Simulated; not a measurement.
# Photoemission of amorphous In2O3, part 4 of 7

Aim: make a small model of amorphous In2O3 and see how disorder spreads its core levels and valence spectrum. Spin–orbit coupling is left out of the bands throughout.

DFT, PBE, plane-wave PAW, scalar-relativistic; PAW set soft_1.

So far. Step 4 (Dynamics at 1650 K): Beyond half the shortest lattice vector, 4.0 Å, g(r) counts periodic images.

## 5. Dynamics at 300 K

A short run with the thermostat set to 300 K, starting from rest and too brief to equilibrate, lets it settle further; the cutoff and mesh are cut down, since only a plausible structure is wanted.

File input.yaml:

```yaml
crystal:
  lattice:
    - [7.9594452596, 0.0, 0.0]
    - [0.0, 7.9594452596, 0.0]
    - [0.0, 0.0, 7.9594452596]
  atoms:
    - { symbol: In, position: [0.3327569535, 0.4760075678, 0.2569235852] }
    - { symbol: In, position: [0.237083506, 1.1406803604, 0.535469134] }
    - { symbol: In, position: [-0.021335433, 0.8913094646, 0.8839883391] }
    - { symbol: In, position: [0.5909433456, 0.1659770538, 0.2251584684] }
    - { symbol: In, position: [0.8446045699, 0.3947697806, 0.9587823916] }
    - { symbol: In, position: [0.6885783749, 0.641334049, 0.2109690328] }
    - { symbol: In, position: [0.2175300239, 0.1620188005, 1.009759341] }
    - { symbol: In, position: [0.2669367022, 0.8172310898, 0.3342908516] }
    - { symbol: In, position: [0.3204445731, 0.5668170252, 0.8574131399] }
    - { symbol: In, position: [-0.007304596, 0.5582636329, 0.6025046349] }
    - { symbol: In, position: [0.8318886287, 1.1590014377, 0.6224240844] }
    - { symbol: In, position: [-0.0368827961, 0.0269195204, 0.2628879483] }
    - { symbol: In, position: [0.5849648731, 0.8897782973, 0.9530583012] }
    - { symbol: In, position: [0.599991908, 0.8031290253, 0.5686567231] }
    - { symbol: O, position: [-0.1592881203, 0.6817809853, -0.0040312672] }
    - { symbol: O, position: [0.0933007751, 0.2054693659, 0.7364912661] }
    - { symbol: O, position: [0.1385821299, -0.0737104239, 0.0950281034] }
    - { symbol: O, position: [0.5163245909, 0.7052927896, 0.7838238366] }
    - { symbol: O, position: [0.1351653887, 0.6018111145, 0.3958984973] }
    - { symbol: O, position: [0.0520998545, 0.940747496, 0.4755939738] }
    - { symbol: O, position: [0.8677406234, 0.2726910199, 0.3757300207] }
    - { symbol: O, position: [0.6157197869, 0.4212428661, 0.1132798113] }
    - { symbol: O, position: [0.1157698012, 0.7154771578, 0.7655069315] }
    - { symbol: O, position: [0.7704297486, 1.0146549427, 0.821184658] }
    - { symbol: O, position: [-0.1929863506, 0.7003480537, 0.4296069161] }
    - { symbol: O, position: [0.9403782943, 0.197110941, 1.0695650521] }
    - { symbol: O, position: [0.6818361963, 0.9380136177, 0.2087326746] }
    - { symbol: O, position: [0.1659357835, 0.4196493213, 1.0322186361] }
    - { symbol: O, position: [0.4466095467, -0.0490450259, 0.4449533747] }
    - { symbol: O, position: [-0.2159654779, 0.4008989873, 0.7060692388] }
    - { symbol: O, position: [0.4744902167, 0.117862421, 0.9712570737] }
    - { symbol: O, position: [0.3122664935, 0.205279957, 0.2969946239] }
    - { symbol: O, position: [0.427048237, 0.3539036193, 0.6325764248] }
    - { symbol: O, position: [0.4333417583, 0.704150519, 0.1381115665] }
    - { symbol: O, position: [0.5032476002, 0.4781951229, 0.4883235855] }
kpoints:
  mp_grid: { grid: [1, 1, 1] }
scf:
  occupations: { method: fermi_dirac, width: 0.1 }
  n_extra_bands: 23
hamiltonian:
  xc: pbe
  pseudopotentials: { kind: paw, paw: { folder: soft_1 } }
output:
  forces: true
basis:
  ecutwfc: 320
md:
  timestep: 1.5
  n_steps: 264
  ensemble: nvt_langevin
  temperature: 300
  seed: 1
```

Launch:

```bash
$ dft run input.yaml --threads 8 --pin off --max-ram 23552MiB --backend cpu --events-out ev --progress --plain --runs-dir out
```

Numbers of over 12 decimals in the logs are rounded to 6 here.

What it wrote:

```text
[...]
Crystal: 35 atoms, lattice volume = 504.253 Å³
Basis set: ecut = 320 eV, 6619 PW (Γ), exchange–correlation on 96×96×96 points (8 copies of the dense FFT grid, shifted against one another)
Bands: 177, of which v1, the nominal top of the filled ones, is band 154 counted from 1 (153 counted from 0)
Symmetry: 1 space group operations
k-points: 1
[...]
SCF iter   1: F=—  HF=-90277.869050 eV  |F-HF|=—  |Δ(HF+E_count)|=         —  Δρ=9.38e-2  dr2=6.69e1  ethr=3.10e-3  ⟨swp⟩=6.0  Hψ=643  notcnv=0
[...]
SCF iter  17: F=-90268.866167 eV  HF=-90268.866167 eV  |F-HF|=3.61e-9  |Δ(HF+E_count)|=   4.55e-9  Δρ=9.73e-7  dr2=5.10e-9  ethr=1.14e-11  ⟨swp⟩=2.0  Hψ=634  notcnv=0
SCF 1 converged in 17 iterations: F = -90268.866167 eV  dr2 = 5.10e-9
[...]
md step     0: t =     0.00 fs  T =     0.0 K  F+E_penalty+E_count = -90268.86616733 eV  E_kin = 0.000000 eV  (17 SCF iters)
[...]
SCF iter   7: F=-90268.920827 eV  HF=-90268.920827 eV  |F-HF|=1.72e-9  |Δ(HF+E_count)|=   1.60e-9  Δρ=1.40e-6  dr2=1.09e-8  ethr=1.14e-11  ⟨swp⟩=4.0  Hψ=541  notcnv=0
SCF 2 converged in 7 iterations: F = -90268.920827 eV  dr2 = 1.09e-8
md step     1: t =     1.50 fs  T =    21.3 K  F+E_penalty+E_count = -90268.92082724 eV  E_kin = 0.096377 eV  (7 SCF iters)
[...]
SCF iter   8: F=-90269.078471 eV  HF=-90269.078471 eV  |F-HF|=4.39e-9  |Δ(HF+E_count)|=   3.60e-8  Δρ=1.82e-6  dr2=1.73e-8  ethr=1.14e-11  ⟨swp⟩=4.0  Hψ=541  notcnv=0
SCF 3 converged in 8 iterations: F = -90269.078471 eV  dr2 = 1.73e-8
[...]
md step     2: t =     3.00 fs  T =    66.2 K  F+E_penalty+E_count = -90269.07847144 eV  E_kin = 0.299342 eV  (8 SCF iters)
[... from here on, the SCF cycles and remarks between the steps are left out ...]
md step     3: t =     4.50 fs  T =   124.5 K  F+E_penalty+E_count = -90269.32143730 eV  E_kin = 0.563336 eV  (9 SCF iters)
md step     4: t =     6.00 fs  T =   201.7 K  F+E_penalty+E_count = -90269.63476871 eV  E_kin = 0.912664 eV  (9 SCF iters)
md step     5: t =     7.50 fs  T =   281.5 K  F+E_penalty+E_count = -90270.00198649 eV  E_kin = 1.273510 eV  (7 SCF iters)
md step     6: t =     9.00 fs  T =   392.1 K  F+E_penalty+E_count = -90270.40350737 eV  E_kin = 1.773678 eV  (7 SCF iters)
md step     7: t =    10.50 fs  T =   487.8 K  F+E_penalty+E_count = -90270.81273365 eV  E_kin = 2.207011 eV  (6 SCF iters)
md step     8: t =    12.00 fs  T =   569.6 K  F+E_penalty+E_count = -90271.19760471 eV  E_kin = 2.576710 eV  (6 SCF iters)
md step     9: t =    13.50 fs  T =   639.2 K  F+E_penalty+E_count = -90271.53693910 eV  E_kin = 2.891952 eV  (7 SCF iters)
md step    10: t =    15.00 fs  T =   699.4 K  F+E_penalty+E_count = -90271.81565951 eV  E_kin = 3.164025 eV  (10 SCF iters)
md step    11: t =    16.50 fs  T =   710.4 K  F+E_penalty+E_count = -90272.01666647 eV  E_kin = 3.213731 eV  (6 SCF iters)
md step    12: t =    18.00 fs  T =   719.1 K  F+E_penalty+E_count = -90272.13663310 eV  E_kin = 3.253494 eV  (6 SCF iters)
md step    13: t =    19.50 fs  T =   679.8 K  F+E_penalty+E_count = -90272.19165673 eV  E_kin = 3.075522 eV  (6 SCF iters)
md step    14: t =    21.00 fs  T =   683.0 K  F+E_penalty+E_count = -90272.21406202 eV  E_kin = 3.090134 eV  (7 SCF iters)
md step    15: t =    22.50 fs  T =   682.5 K  F+E_penalty+E_count = -90272.23067611 eV  E_kin = 3.087703 eV  (7 SCF iters)
md step    16: t =    24.00 fs  T =   675.1 K  F+E_penalty+E_count = -90272.25203277 eV  E_kin = 3.054017 eV  (6 SCF iters)
md step    17: t =    25.50 fs  T =   682.7 K  F+E_penalty+E_count = -90272.28677812 eV  E_kin = 3.088421 eV  (6 SCF iters)
md step    18: t =    27.00 fs  T =   683.2 K  F+E_penalty+E_count = -90272.34606509 eV  E_kin = 3.090919 eV  (7 SCF iters)
md step    19: t =    28.50 fs  T =   708.6 K  F+E_penalty+E_count = -90272.42846311 eV  E_kin = 3.205876 eV  (7 SCF iters)
md step    20: t =    30.00 fs  T =   733.1 K  F+E_penalty+E_count = -90272.52988520 eV  E_kin = 3.316745 eV  (9 SCF iters)
md step    21: t =    31.50 fs  T =   743.1 K  F+E_penalty+E_count = -90272.64685201 eV  E_kin = 3.362033 eV  (7 SCF iters)
md step    22: t =    33.00 fs  T =   745.9 K  F+E_penalty+E_count = -90272.77143218 eV  E_kin = 3.374355 eV  (6 SCF iters)
md step    23: t =    34.50 fs  T =   782.2 K  F+E_penalty+E_count = -90272.90390080 eV  E_kin = 3.538667 eV  (7 SCF iters)
md step    24: t =    36.00 fs  T =   810.1 K  F+E_penalty+E_count = -90273.04042875 eV  E_kin = 3.664852 eV  (6 SCF iters)
md step    25: t =    37.50 fs  T =   812.7 K  F+E_penalty+E_count = -90273.17359061 eV  E_kin = 3.676937 eV  (6 SCF iters)
md step    26: t =    39.00 fs  T =   829.9 K  F+E_penalty+E_count = -90273.29833672 eV  E_kin = 3.754597 eV  (6 SCF iters)
md step    27: t =    40.50 fs  T =   819.5 K  F+E_penalty+E_count = -90273.40780006 eV  E_kin = 3.707614 eV  (6 SCF iters)
md step    28: t =    42.00 fs  T =   802.9 K  F+E_penalty+E_count = -90273.50400364 eV  E_kin = 3.632528 eV  (7 SCF iters)
md step    29: t =    43.50 fs  T =   787.8 K  F+E_penalty+E_count = -90273.58043608 eV  E_kin = 3.563903 eV  (7 SCF iters)
md step    30: t =    45.00 fs  T =   786.3 K  F+E_penalty+E_count = -90273.62934300 eV  E_kin = 3.557509 eV  (9 SCF iters)
md step    31: t =    46.50 fs  T =   771.5 K  F+E_penalty+E_count = -90273.65308902 eV  E_kin = 3.490194 eV  (6 SCF iters)
md step    32: t =    48.00 fs  T =   744.1 K  F+E_penalty+E_count = -90273.65965948 eV  E_kin = 3.366285 eV  (6 SCF iters)
md step    33: t =    49.50 fs  T =   715.2 K  F+E_penalty+E_count = -90273.65708229 eV  E_kin = 3.235696 eV  (6 SCF iters)
md step    34: t =    51.00 fs  T =   722.8 K  F+E_penalty+E_count = -90273.65547636 eV  E_kin = 3.269818 eV  (6 SCF iters)
md step    35: t =    52.50 fs  T =   706.7 K  F+E_penalty+E_count = -90273.65703107 eV  E_kin = 3.197137 eV  (6 SCF iters)
md step    36: t =    54.00 fs  T =   721.6 K  F+E_penalty+E_count = -90273.65772175 eV  E_kin = 3.264783 eV  (6 SCF iters)
md step    37: t =    55.50 fs  T =   713.6 K  F+E_penalty+E_count = -90273.65567419 eV  E_kin = 3.228498 eV  (6 SCF iters)
md step    38: t =    57.00 fs  T =   697.0 K  F+E_penalty+E_count = -90273.64951394 eV  E_kin = 3.153098 eV  (7 SCF iters)
md step    39: t =    58.50 fs  T =   682.7 K  F+E_penalty+E_count = -90273.63848389 eV  E_kin = 3.088410 eV  (7 SCF iters)
[...]
md step    67: t =   100.50 fs  T =   410.4 K  F+E_penalty+E_count = -90273.82873040 eV  E_kin = 1.856876 eV  (6 SCF iters)
md step    68: t =   102.00 fs  T =   393.5 K  F+E_penalty+E_count = -90273.83391446 eV  E_kin = 1.780455 eV  (6 SCF iters)
md step    69: t =   103.50 fs  T =   395.7 K  F+E_penalty+E_count = -90273.83571751 eV  E_kin = 1.790274 eV  (6 SCF iters)
md step    70: t =   105.00 fs  T =   400.1 K  F+E_penalty+E_count = -90273.85149985 eV  E_kin = 1.810206 eV  (9 SCF iters)
md step    71: t =   106.50 fs  T =   406.4 K  F+E_penalty+E_count = -90273.88598769 eV  E_kin = 1.838421 eV  (6 SCF iters)
md step    72: t =   108.00 fs  T =   427.2 K  F+E_penalty+E_count = -90273.93262041 eV  E_kin = 1.932739 eV  (6 SCF iters)
md step    73: t =   109.50 fs  T =   429.5 K  F+E_penalty+E_count = -90273.98736105 eV  E_kin = 1.943217 eV  (6 SCF iters)
md step    74: t =   111.00 fs  T =   421.7 K  F+E_penalty+E_count = -90274.05415105 eV  E_kin = 1.907638 eV  (6 SCF iters)
md step    75: t =   112.50 fs  T =   423.0 K  F+E_penalty+E_count = -90274.13371334 eV  E_kin = 1.913887 eV  (6 SCF iters)
md step    76: t =   114.00 fs  T =   437.1 K  F+E_penalty+E_count = -90274.21680692 eV  E_kin = 1.977528 eV  (6 SCF iters)
md step    77: t =   115.50 fs  T =   442.9 K  F+E_penalty+E_count = -90274.30395010 eV  E_kin = 2.003749 eV  (6 SCF iters)
SCF iter   1: F=—  HF=-90274.396374 eV  |F-HF|=—  |Δ(HF+E_count)|=         —  Δρ=2.70e-4  dr2=1.39e-4  ethr=2.32e-7  ⟨swp⟩=4.0  Hψ=544  notcnv=0  defer=11
[...]
SCF iter   6: F=-90274.396361 eV  HF=-90274.396361 eV  |F-HF|=3.86e-9  |Δ(HF+E_count)|=   4.45e-8  Δρ=1.48e-6  dr2=1.34e-8  ethr=1.14e-11  ⟨swp⟩=2.0  Hψ=636  notcnv=0
SCF 79 converged in 6 iterations: F = -90274.396361 eV  dr2 = 1.34e-8
md step    78: t =   117.00 fs  T =   440.0 K  F+E_penalty+E_count = -90274.39636079 eV  E_kin = 1.990772 eV  (6 SCF iters)
SCF iter   1: F=—  HF=-90274.488088 eV  |F-HF|=—  |Δ(HF+E_count)|=         —  Δρ=1.90e-4  dr2=6.54e-5  ethr=4.50e-7  ⟨swp⟩=4.0  Hψ=552  notcnv=0  defer=11
[...]
```

The job ended after 2.9 min (8 threads of Intel Xeon at 2.60GHz (Ice Lake), shared host; peak memory 0.57 GiB).

Rows from the run:

```csv
time (fs),T (K),potential (meV/atom)
0.0,0,0.0
27.0,683,-99.4
52.5,707,-136.9
79.5,530,-144.2
105.0,400,-142.4
132.0,433,-162.4
159.0,397,-158.0
184.5,313,-159.8
211.5,364,-171.4
237.0,281,-161.0
264.0,259,-169.3
291.0,313,-169.2
316.5,290,-170.7
343.5,294,-179.1
369.0,232,-174.7
396.0,329,-183.2
```

Mean square displacement at the end: In 0.097 Å², O 0.22 Å².

Positions (Å) and forces (eV/Å) at 396.0 fs:

```xyz
35
Lattice="7.959 0.000 0.000 0.000 7.959 0.000 0.000 0.000 7.959" Properties=species:S:1:pos:R:3:forces:R:3 pbc="T T T"
In    2.553    3.806    1.735   -0.377   -1.187   -0.287
In    2.221    9.053    4.377   -0.485    0.016   -0.141
In   -0.026    6.833    6.964   -0.176   -0.591    0.422
In    4.505    1.385    1.888   -0.305    0.523    0.706
In    6.968    3.391    7.724   -0.107    0.367    0.771
In    5.383    5.165    1.771    0.405   -0.128    0.077
In    1.648    1.326    8.038    0.327    0.375    0.618
In    1.882    6.573    2.635    0.008   -1.093   -0.705
In    2.583    4.409    6.367   -0.631   -0.144    0.904
In   -0.156    4.401    4.374    0.444   -0.786   -0.028
In    6.944    9.177    5.089   -0.347   -0.023   -0.133
In   -0.637    0.204    2.009   -0.302    0.950   -0.224
In    4.527    7.206    7.684   -0.225   -0.658   -0.979
In    4.816    6.215    4.715   -0.197    0.311    0.233
O    -1.288    5.407    0.144    0.712    0.155   -0.467
O     1.037    0.918    6.099   -0.635   -0.259   -0.976
O     1.124   -0.634    0.734   -0.615   -0.338    0.128
O     4.285    5.475    6.577   -0.370   -0.268   -0.665
O     0.829    4.626    2.564   -0.062    0.707    0.408
O     0.450    7.771    3.655    0.350    0.296    0.879
O     6.124    1.658    3.219    0.507   -0.467    0.208
O     4.798    3.282    1.074    0.182    0.458   -0.153
O     1.001    5.605    5.646    0.237   -0.130   -0.011
O     6.050    7.483    6.061    0.305    0.479   -0.242
O    -1.630    5.522    3.588   -0.938    0.571   -0.563
O     7.411    1.513    8.365    0.117   -0.149   -0.329
O     5.460    7.451    1.523   -0.003   -0.436    0.593
O     1.417    3.466    7.836    0.396    0.196   -0.301
O     3.434   -0.478    3.765    0.591   -0.161    0.495
O    -1.346    3.220    5.699    0.598   -0.164   -0.502
O     3.747    1.093    7.812   -0.535    0.052   -0.437
O     2.309    1.662    2.263    0.545    0.242   -0.261
O     2.737    3.170    4.677   -0.476   -0.349    0.767
O     3.369    5.679    1.286   -0.042    0.825    0.217
O     3.472    3.918    3.705    1.104    0.806   -0.021
```

From the last frames. Pair distribution g(r) against r; read off at these points:

```csv
r (Å),O–O,O–In,In–In
0.03,0,0,0
0.24,0,0,0
0.38,0,0,0
0.59,0,0,0
0.80,0,0,0
1.01,0,0,0
1.15,0,0,0
1.36,0,0,0
1.43,1.28,0,0
1.57,0,0,0
1.78,0,0,0
1.92,0,0,0
2.12,0,9.93,0
2.33,0,1.35,0
2.47,0,0.641,0
2.68,0.227,0,0
2.82,2.91,0.647,0
2.89,1.49,0.323,0
3.03,2.74,0.400,2.80
3.10,1.67,0.0765,2.98
3.24,1.87,0.701,0.981
3.31,3.79,0.649,1.61
3.45,1.46,0.330,1.11
3.59,1.52,0.590,3.08
3.66,0.440,0.696,1.92
3.80,1.09,0.578,1.58
4.00,0.815,0.703,0.917
4.21,0.920,1.45,0.290
4.42,0.584,1.35,0.977
4.56,0.722,1.04,0.106
4.77,0.517,1.88,1.39
4.98,1.09,1.23,0.711
5.19,0.910,1.04,0.655
5.33,1.06,0.846,1.24
5.54,1.31,0.999,0.719
```

Beyond half the shortest lattice vector, 4.0 Å, g(r) counts periodic images.

This step gave:

```yaml
free_energy: -90275.2770 eV
fermi_energy: 9.363 eV
gap_by_band_count: 2.580 eV
```

(Continued in part 5 of 7.)

[Logs are printed without paths, hosts, clocks, repeated set-up lines and the standing remarks that a program may print on its own settings, such as how far it seeks lower states.]

[Hosts, paths, dates, database ids (printed as entryN), source tags and the programs' standing remarks are cut or masked in the printed files.]

[Maps of the electrostatic potential energy from the program leave out the sawtooth potential of an applied field or a dipole correction, so their vacuum need not be flat; work functions include it.]
